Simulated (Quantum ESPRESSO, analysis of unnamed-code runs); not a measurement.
Computed results, one entry a study.

**AlP (F-43m):C_P (−1), modes by finite differences (Quantum ESPRESSO)**

The cell holds 54 atoms: 27 Al, 26 P and 1 C. Cell: a = 11.524 Å, b = 11.524 Å, c = 11.524 Å, α = 60.0°, β = 60.0°, γ = 60.0°. It derives from AlP. Nearest the centre at fractional (0.083, 0.750, 0.750): C18 at 0.01 Å, Al5 at 2.00 Å, Al13 at 2.00 Å, Al35 at 2.01 Å, Al17 at 2.01 Å, P6 at 3.77 Å, P50 at 3.78 Å, P14 at 3.78 Å. The cell carries charge −1.

```
method               : Quantum ESPRESSO plane-wave DFT, LDA, GBRV 1.5 LDA potentials; relaxation of all atoms of a defect supercell at fixed charge in a uniform background (and 2 further levels or steps)
program              : Quantum ESPRESSO 7.5 and analysis of the unnamed code runs 0.2.0
settings of one run  : cutoff 612.256 eV, 116 bands, valence P: 5.0, C: 4.0, Al: 3.0 e, potential kinds P: us, C: us, Al: us, LDA form PZ81
cost                 : 31 runs, 29 min in all on 4 MPI ranks of Arm Neoverse V1, shared host (the runs of this entry)
notes                : The cell carries charge −1 in a uniform background. The program’s warnings: negative rho. Limits: harmonic modes at zero temperature, one cell at the zone centre, and LDA’s own bond lengths, which move frequencies by a few per cent; hydrogen in a bridge or a short hydrogen bond is strongly anharmonic, and modes on the outer displaced atoms depend on the cut.
atoms displaced      : 5
highest modes        : 615 (3 modes), 419, 329 (3 modes), 325 (2 modes) cm⁻¹
highest mode lies on : C18, share 0.83
```

The highest mode lies at 615 cm⁻¹, with a share of 0.83 on C18. In the relaxed cell the nearest neighbours of C18 are Al5 at 2.01 Å, Al13 at 2.01 Å and Al35 at 2.01 Å.

[Logs are printed without paths, hosts, clocks, repeated set-up lines and the standing remarks that a program may print on its own settings, such as how far it seeks lower states.]

[Hosts, paths, dates, database ids (printed as entryN), source tags and the programs' standing remarks are cut or masked in the printed files.]
